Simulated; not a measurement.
## Nb(110) / 4.5 Å / 7 layers W(110) / 4.5 Å / Nb(110) under bias

Aim: the current through Nb(110) / 4.5 Å / 7 layers W(110) / 4.5 Å / Nb(110) against voltage, with the density solved under bias.

Method: plane-wave DFT, PBE, PAW files; density and current solved under bias between two reservoirs (Landauer), atoms on ideal sites; PAW set soft_1.

## (1) The structure

The cell holds 29 atoms: 22 Nb and 7 W. Its edges and angles: a = 2.863 Å, b = 2.863 Å, c = 82.061 Å, α = 90.0°, β = 90.0°, γ = 109.5°. It derives from Nb and W. Regions: left lead, 11 atoms (11 Nb); right lead, 11 atoms (11 Nb); film, 7 atoms (7 W). Vacuum lies along c.

## (2) With a voltage probe of 50 meV

The density is solved on a 7×7 mesh with one point along the slab's normal, since vacuum closes the cell; the transmission takes a finer 14×14 mesh, because tunnelling weighs small parts of the zone. The current is taken at 300 K, and the energy step of 0.036 eV resolves that Fermi function; the density is filled with the wider smearing of 0.1 eV, which the coarser mesh needs. The outer part of each lead acts as a reservoir. The middle film gets a voltage probe: a level width of 0.05 eV and a Fermi level of its own, at which no net current enters it.

input.yaml

```yaml
crystal:
  lattice:
    - [1.65315, -2.3379071506, 0.0]
    - [1.65315, 2.3379071506, 0.0]
    - [0.0, 0.0, 82.06056297]
  atoms:
    - { symbol: Nb, position: [0.0, 0.0, 0.0853028513] }
    - { symbol: Nb, position: [0.5, 0.5, 0.1137928722] }
    - { symbol: Nb, position: [0.0, 0.0, 0.142282893] }
    - { symbol: Nb, position: [0.5, 0.5, 0.1707729139] }
    - { symbol: Nb, position: [0.0, 0.0, 0.1992629347] }
    - { symbol: Nb, position: [0.5, 0.5, 0.2277529556] }
    - { symbol: Nb, position: [0.0, 0.0, 0.2562429764] }
    - { symbol: Nb, position: [0.5, 0.5, 0.2847329973] }
    - { symbol: Nb, position: [0.0, 0.0, 0.3132230182] }
    - { symbol: Nb, position: [0.5, 0.5, 0.341713039] }
    - { symbol: Nb, position: [0.0, 0.0, 0.3702030599] }
    - { symbol: W, position: [0.5, 0.5, 0.4250406071] }
    - { symbol: W, position: [0.0, 0.0, 0.4500270714] }
    - { symbol: W, position: [0.5, 0.5, 0.4750135357] }
    - { symbol: W, position: [0.0, 0.0, 0.5] }
    - { symbol: W, position: [0.5, 0.5, 0.5249864643] }
    - { symbol: W, position: [0.0, 0.0, 0.5499729286] }
    - { symbol: W, position: [0.5, 0.5, 0.5749593929] }
    - { symbol: Nb, position: [0.0, 0.0, 0.6297969401] }
    - { symbol: Nb, position: [0.5, 0.5, 0.658286961] }
    - { symbol: Nb, position: [0.0, 0.0, 0.6867769818] }
    - { symbol: Nb, position: [0.5, 0.5, 0.7152670027] }
    - { symbol: Nb, position: [0.0, 0.0, 0.7437570236] }
    - { symbol: Nb, position: [0.5, 0.5, 0.7722470444] }
    - { symbol: Nb, position: [0.0, 0.0, 0.8007370653] }
    - { symbol: Nb, position: [0.5, 0.5, 0.8292270861] }
    - { symbol: Nb, position: [0.0, 0.0, 0.857717107] }
    - { symbol: Nb, position: [0.5, 0.5, 0.8862071278] }
    - { symbol: Nb, position: [0.0, 0.0, 0.9146971487] }
kpoints:
  mp_grid: { grid: [7, 7, 1] }
hamiltonian:
  xc: pbe
  pseudopotentials: { kind: paw, paw: { folder: soft_1 } }
scf:
  occupations: { method: fermi_dirac, width: 0.1 }
  max_iter: 80
output:
  current_voltage:
    leads: [[4, 6], [22, 24]]
    bias: [0.5]
    kmesh: [14, 14]
    de: 0.036
    electrode_ends: [10, 18]
    voltage_probe: { sites: [11, 17], broadening: 0.05 }
  write_potential: true
  write_density: true
  volumetric_format: npy
```

Command:

```console
$ dft run input.yaml --threads 4 --pin off --max-ram 15360MiB --backend cpu --events-out ev --progress --plain --runs-dir out
```

Numbers of over 12 decimals in the logs are rounded to 6 here.

The log of the run:

```text
Engine: dft, aarch64-unknown-linux-gnu
Pseudopotentials: kind: paw
Pseudopotential: Nb, paw, valence charge 13, recommended cutoff 420 eV (normal), soft_1/Nb.paw
Pseudopotential: W, paw, valence charge 14, recommended cutoff 420 eV (normal), soft_1/W.paw
Functional definition: PBE
  parameter kappa = 0.804
  parameter beta = 0.066725
  exchange = pbe_x(kappa = kappa, mu = beta*pi^2/3)
  correlation = pbe_c(beta = beta)
Crystal: 29 atoms, lattice volume = 634.314 Å³
Basis set: ecut = 420 eV, 12433 PW (Γ)
Bands: 231, of which v1, the nominal top of the filled ones, is band 192 counted from 1 (191 counted from 0)
Symmetry: 8 space group operations
Space group: Cmmm (ITA 65), of the structure as read, at distance tolerance 8.6e-5 Å
k-points: 16 of 49
Non-local potential: Nb, projectors of the file, l = 0: 3, l = 1: 2, l = 2: 2, l = 3: 1
Non-local potential: W, projectors of the file, l = 0: 3, l = 1: 2, l = 2: 2, l = 3: 1
PAW form: soft (Blöchl's): semilocal exchange-correlation on the pseudo side does not see the compensation charge
PAW one-centre angular grid: Nb, 590 points (default); XC on 64 Gauss nodes
PAW one-centre angular grid: W, 590 points (default); XC on 64 Gauss nodes
Initial density: superposition of atomic densities (neutral atoms: chi_scale 0, normalization atom)
Initial wavefunctions: pseudopotential atomic-orbital guess
Functional: x = pbe(κ = 0.804, μ = 0.219515), c = pbe(β = 0.066725)
SCF iter   1: F=—  HF=-172863.945818 eV  |F-HF|=—  |Δ(HF+E_count)|=         —  Δρ=7.57e-2  dr2=6.55e2  ethr=3.10e-3  ⟨swp⟩=8.1  Hψ=15495  notcnv=0  defer=3
preconditioner: auto → LDOS  [metal: Δε(μ)=0.002 eV  Ē_g=4.220 eV  σ=0.100 eV  W_gap=0.00  n_scr=164 (ndim 8)  ℏωp=18.2 eV  f_vac=0.144  D(μ)=25.86/eV (n_scr^D=240)  β→1.0]
SCF iter   2: F=—  HF=-172855.223521 eV  |F-HF|=—  |Δ(HF+E_count)|=    8.72e0  Δρ=4.85e-2  dr2=1.38e3  ethr=3.10e-3  ⟨swp⟩=12.2  Hψ=21397  notcnv=0  defer=55
SCF iter   3: F=—  HF=-172845.284872 eV  |F-HF|=—  |Δ(HF+E_count)|=    9.94e0  Δρ=1.41e-2  dr2=4.78e1  ethr=3.10e-3  ⟨swp⟩=9.6  Hψ=13310  notcnv=0  defer=19
SCF iter   4: F=—  HF=-172845.527766 eV  |F-HF|=—  |Δ(HF+E_count)|=   2.43e-1  Δρ=6.07e-3  dr2=4.02e0  ethr=3.10e-3  ⟨swp⟩=3.7  Hψ=5308  notcnv=0  defer=25
SCF iter   5: F=—  HF=-172845.350123 eV  |F-HF|=—  |Δ(HF+E_count)|=   1.78e-1  Δρ=1.70e-3  dr2=5.57e-1  ethr=1.05e-3  ⟨swp⟩=3.4  Hψ=5316  notcnv=0  defer=27
SCF iter   6: F=—  HF=-172845.283601 eV  |F-HF|=—  |Δ(HF+E_count)|=   6.65e-2  Δρ=8.91e-4  dr2=4.84e-2  ethr=1.45e-4  ⟨swp⟩=2.9  Hψ=5354  notcnv=0  defer=24
SCF iter   7: F=—  HF=-172845.275342 eV  |F-HF|=—  |Δ(HF+E_count)|=   8.26e-3  Δρ=9.33e-4  dr2=2.28e-1  ethr=1.26e-5  ⟨swp⟩=3.1  Hψ=6852  notcnv=0  defer=24
SCF iter   8: F=—  HF=-172845.270785 eV  |F-HF|=—  |Δ(HF+E_count)|=   4.56e-3  Δρ=1.78e-4  dr2=2.12e-3  ethr=1.26e-5  ⟨swp⟩=2.2  Hψ=5435  notcnv=0  defer=21
SCF iter   9: F=—  HF=-172845.271354 eV  |F-HF|=—  |Δ(HF+E_count)|=   5.69e-4  Δρ=9.56e-5  dr2=1.92e-4  ethr=5.52e-7  ⟨swp⟩=2.8  Hψ=5450  notcnv=0  defer=21
SCF iter  10: F=—  HF=-172845.271297 eV  |F-HF|=—  |Δ(HF+E_count)|=   5.69e-5  Δρ=3.38e-5  dr2=4.97e-5  ethr=5.01e-8  ⟨swp⟩=3.1  Hψ=6655  notcnv=0  defer=21
SCF iter  11: F=—  HF=-172845.271352 eV  |F-HF|=—  |Δ(HF+E_count)|=   5.51e-5  Δρ=8.68e-6  dr2=3.54e-6  ethr=1.29e-8  ⟨swp⟩=2.5  Hψ=5123  notcnv=0  defer=22
SCF iter  12: F=—  HF=-172845.271355 eV  |F-HF|=—  |Δ(HF+E_count)|=   3.29e-6  Δρ=3.28e-6  dr2=1.98e-7  ethr=9.21e-10  ⟨swp⟩=2.3  Hψ=5270  notcnv=0  defer=22
SCF iter  13: F=-172845.271356 eV  HF=-172845.271356 eV  |F-HF|=5.76e-8  |Δ(HF+E_count)|=   1.93e-7  Δρ=1.01e-6  dr2=7.30e-8  ethr=2.60e-11  ⟨swp⟩=16.8  Hψ=14314  notcnv=0
SCF 1 converged in 13 iterations: F = -172845.271356 eV  dr2 = 7.30e-8
  greatest PAW one-centre occupation: 0.999 electrons in one spin orbital (limit 2), on the W atom at site 14 (counted from 0), in its partial waves of l = 0
bias +0 V, iteration  1: dr2 2.18e-1 eV, mean Fermi level 14.2393 eV
bias +0 V, iteration  2: dr2 4.20e-3 eV, mean Fermi level 14.2388 eV
bias +0 V, iteration  3: dr2 8.21e-4 eV, mean Fermi level 14.2393 eV
bias +0 V, iteration  4: dr2 6.25e-5 eV, mean Fermi level 14.2395 eV
bias +0 V, iteration  5: dr2 5.46e-6 eV, mean Fermi level 14.2396 eV
bias +0 V, iteration  6: dr2 5.19e-7 eV, mean Fermi level 14.2396 eV
bias +0 V, iteration  7: dr2 2.73e-8 eV, mean Fermi level 14.2396 eV
transmission: 365 of 3648 steps passed
transmission: 730 of 3648 steps passed
[...]
transmission: 3648 of 3648 steps passed
bias +0.5 V, iteration  1: dr2 1.89e3 eV, mean Fermi level 14.2760 eV
bias +0.5 V, iteration  2: dr2 3.60e2 eV, mean Fermi level 14.2442 eV
bias +0.5 V, iteration  3: dr2 2.74e0 eV, mean Fermi level 14.2401 eV
bias +0.5 V, iteration  4: dr2 1.21e-1 eV, mean Fermi level 14.2393 eV
bias +0.5 V, iteration  5: dr2 1.34e-3 eV, mean Fermi level 14.2392 eV
bias +0.5 V, iteration  6: dr2 9.68e-4 eV, mean Fermi level 14.2391 eV
bias +0.5 V, iteration  7: dr2 1.82e-4 eV, mean Fermi level 14.2391 eV
bias +0.5 V, iteration  8: dr2 1.04e-5 eV, mean Fermi level 14.2391 eV
bias +0.5 V, iteration  9: dr2 8.49e-7 eV, mean Fermi level 14.2391 eV
bias +0.5 V, iteration 10: dr2 3.96e-8 eV, mean Fermi level 14.2391 eV
transmission: 365 of 3648 steps passed
transmission: 730 of 3648 steps passed
[...]
transmission: 3648 of 3648 steps passed
bias +0.5 V, iteration  1: dr2 2.01e0 eV, mean Fermi level 14.2318 eV
bias +0.5 V, iteration  2: dr2 1.62e-1 eV, mean Fermi level 14.2308 eV
bias +0.5 V, iteration  3: dr2 1.21e-2 eV, mean Fermi level 14.2301 eV
bias +0.5 V, iteration  4: dr2 3.47e-4 eV, mean Fermi level 14.2301 eV
bias +0.5 V, iteration  5: dr2 6.50e-6 eV, mean Fermi level 14.2301 eV
bias +0.5 V, iteration  6: dr2 2.72e-6 eV, mean Fermi level 14.2301 eV
bias +0.5 V, iteration  7: dr2 1.56e-6 eV, mean Fermi level 14.2301 eV
bias +0.5 V, iteration  8: dr2 8.24e-8 eV, mean Fermi level 14.2301 eV
transmission: 365 of 3648 steps passed
transmission: 730 of 3648 steps passed
[...]
transmission: 3648 of 3648 steps passed
bias +0.5 V, iteration  1: dr2 4.60e-1 eV, mean Fermi level 14.2336 eV
bias +0.5 V, iteration  2: dr2 6.65e-2 eV, mean Fermi level 14.2338 eV
bias +0.5 V, iteration  3: dr2 3.40e-3 eV, mean Fermi level 14.2343 eV
bias +0.5 V, iteration  4: dr2 6.59e-5 eV, mean Fermi level 14.2344 eV
bias +0.5 V, iteration  5: dr2 5.36e-6 eV, mean Fermi level 14.2343 eV
bias +0.5 V, iteration  6: dr2 7.23e-7 eV, mean Fermi level 14.2343 eV
bias +0.5 V, iteration  7: dr2 3.55e-7 eV, mean Fermi level 14.2343 eV
bias +0.5 V, iteration  8: dr2 2.43e-8 eV, mean Fermi level 14.2343 eV
transmission: 365 of 3648 steps passed
transmission: 730 of 3648 steps passed
[...]
transmission: 3648 of 3648 steps passed
WARN: The output density's exchange-correlation potential varies sharply where the density is thin. Do not read a vacuum level from v_tot or v_xc, or from such a field of the output density. On a cell that repeats whose density bears no net charge and no dipole along the vacuum's axis use v_es (v_loc + v_h of the components); under efield.dipole_correction with no amplitude use v_es + v_field, which holds any externa [...]
SCF converged after 13 iterations
Free energy (F): -172845.271356 eV
Harris-Foulkes:  -172845.271356 eV  (|F-HF|=5.76e-8)
Internal energy: -172843.994297 eV  (E = F + TS)
E sigma→0 (E₀):  -172844.632826 eV
Entropy (-TS):   -1.277059 eV (-44.037 meV/atom)
Fermi energy:    14.236229 eV
--- Per-component energies (eV) ---
  E_band       = -3884.719759
  E_kinetic    = 11144.700736
  E_local      = -485152.976630  (includes V_loc(G=0)·N_el)
  E_nonlocal   = 1915.588355
  E_hartree    = 238978.102067
  E_xc         = -5509.134076
  E_vxc        = -6019.251398  (∫ρ·V_xc dr)
  E_paw        = -127853.792317  (= ΣΔE_a)
  E_vpaw       = -3729.212023  (= ΣTr[D̂ρ^β])
  E_aug_tail   = 0.001936  (compensation charges beyond the density's cutoff)
  E_ewald      = 193633.515631
  E_smearing   = -1.277059  (= −TS)
  E_closure    = 0.000000  (closes the sum)
  Σ components = -172845.271356   (vs F -172845.271356, Δ=0.00e0)
--- Band table (eV; the first three rows and the last of 16) ---
  k-point 0: bands = [... 188 lower, 14.4227, 14.4250, 14.4346, 14.4346, 14.5412, 14.5425, 14.5646, 14.5646, ... 35 higher]
  k-point 1: bands = [... 188 lower, 14.1411, 14.1420, 14.1678, 14.2234, 14.2244, 14.2368, 14.2962, 14.3024, ... 35 higher]
  k-point 2: bands = [... 188 lower, 13.8818, 13.9488, 13.9489, 14.0318, 14.0320, 14.0491, 14.0493, 14.1279, ... 35 higher]
  k-point 15: bands = [... 188 lower, 15.2305, 15.3289, 15.3423, 15.4152, 15.6827, 15.8982, 15.9064, 15.9104, ... 35 higher]
--- Current–voltage curve ---
  leads      : [4, 6] from 7.00 to 30.38 and [22, 24] from 51.68 to 75.06 Å, reservoirs outside 21.88 and 60.18
  electrodes : end at 30.38 and 51.68 Å
  density    : 389 bands, filled at a thermal energy of 1.000e-1 eV; current at 300 K
  bias (V)   current (A)   every other point   every other energy   edges, levels   drop (V)   electrons moved   misfit (meV)   iterations
        +0      0.0000e0            0.0000e0             0.0000e0        0.0000e0     +0.000            0.00e0           37.7   7
      +0.5     4.4608e-6           5.3570e-6            4.4680e-6       4.9776e-8     +0.473           2.21e-3           41.1   26
  At 0 V the conductance is 1.1568e-5 S, 1.4965e14 S/m².
```

Elapsed: 42 min, on 4 threads of Arm Neoverse V1, shared host; peak memory 7.8 GiB; 2.2 h of CPU time.

This step gave:

| Quantity | Value |
| --- | --- |
| free energy | -172845.2714 eV |
| energy at zero smearing | -172844.6328 eV |
| Fermi energy | 14.24 eV |
| conductance at 0 V | 1.50e14 S/m² |
| conductance at 0 V per cell | 0.1493 G₀ |
| current at 0.5 V | 4.46e-6 A |
| voltage drop at 0.5 V | 0.4732 V |
| cell area | 7.730 Å² |
| I/V at the lowest positive bias, per cell | 0.1151 G₀ |

Cell area 7.730 Å². The current through one cell, I by bias:

```tsv
bias (V)	current through one cell, I (μA)
0.000	0
0.500	4.46
```

Curves for up to five of the biases; the window between the two Fermi levels is ±V/2. Table of transmission per spin, zone mean by energy, zero at the mean Fermi level; read off at these points:

```tsv
energy (eV)	0 V	0.5 V
-0.540	-	0.0137
-0.504	-	0.0122
-0.468	-	0.0116
-0.432	-	0.0138
-0.396	-	0.0175
-0.360	-	0.0185
-0.324	-	0.0222
-0.288	0.0261	0.0323
-0.252	0.0345	0.0280
-0.216	0.0372	0.0252
-0.180	0.0383	0.0294
-0.144	0.0445	0.0275
-0.108	0.0447	0.0262
-0.072	0.0585	0.0292
-0.036	0.0643	0.0370
0.000	0.0653	0.0371
0.036	0.0615	0.0343
0.072	0.0583	0.0347
0.108	0.0549	0.0320
0.144	0.0456	0.0353
0.180	0.0435	0.0365
0.216	0.0509	0.0331
0.252	0.0462	0.0315
0.288	0.0440	0.0364
0.324	-	0.0350
0.360	-	0.0335
0.396	-	0.0311
0.432	-	0.0310
0.468	-	0.0299
0.504	-	0.0333
0.540	-	0.0319
```

Table of open channels of the leads at 0 V, zone mean by energy, zero at the Fermi level:

```tsv
energy (eV)	channels left	channels right
-0.288	1.91	1.91
-0.252	2.14	2.14
-0.216	2.24	2.24
-0.180	2.18	2.18
-0.144	2.16	2.16
-0.108	2.10	2.10
-0.072	2.06	2.06
-0.036	2.02	2.02
0.000	1.98	1.98
0.036	1.84	1.84
0.072	1.80	1.80
0.108	1.64	1.64
0.144	1.56	1.56
0.180	1.49	1.49
0.216	1.41	1.41
0.252	1.36	1.36
0.288	1.32	1.32
```

Table of Hartree potential energy less that at 0 V, planar mean, 0.5 V by z:

z (Å), Hartree potential energy less that at 0 V, planar mean, 0.5 V (eV) and a bar from the least value:
```
      0.0     -0.006 ###############
      2.5      0.124 #######################
      5.0      0.238 ##############################
      7.5      0.245 ##############################
     10.0      0.244 ##############################
     12.5      0.243 ##############################
     15.0      0.241 ##############################
     17.5      0.235 #############################
     20.0      0.226 #############################
     22.5      0.227 #############################
     25.0      0.229 #############################
     27.5      0.225 #############################
     30.0      0.221 #############################
     32.5      0.137 ########################
     35.0      0.044 ##################
     37.5      0.028 #################
     40.0      0.024 #################
     42.5      0.013 ################
     45.0      0.000 ###############
     47.5     -0.016 ##############
     50.0     -0.143 #######
     52.5     -0.207 ###
     55.0     -0.239 #
     57.5     -0.235 #
     60.0     -0.241 #
     62.5     -0.241 #
     65.0     -0.248 
     67.5     -0.253 
     70.0     -0.255 
     72.5     -0.255 
     75.0     -0.255 
     77.5     -0.235 #
     80.0     -0.113 #########
```

The biased cycles converged, and the potential of a lead differs from one period to the next by at most 41 meV, within some hundredths of an eV as wanted.

By hand: at 0.5 V the transmission averages 0.0321 per spin between −V/2 and V/2, so I ≈ G0 T V = 7.748×10⁻⁵ S × 0.0321 × 0.5 V = 1.2e-6 A, against 4.5e-6 A from the program's sum. The listed transmission is the coherent part alone; the rest of the current passes by way of the voltage probe.

[end of part 1 of 2]

[Logs are printed without paths, hosts, clocks, repeated set-up lines and the standing remarks that a program may print on its own settings, such as how far it seeks lower states.]

[Hosts, paths, dates, database ids (printed as entryN), source tags and the programs' standing remarks are cut or masked in the printed files.]
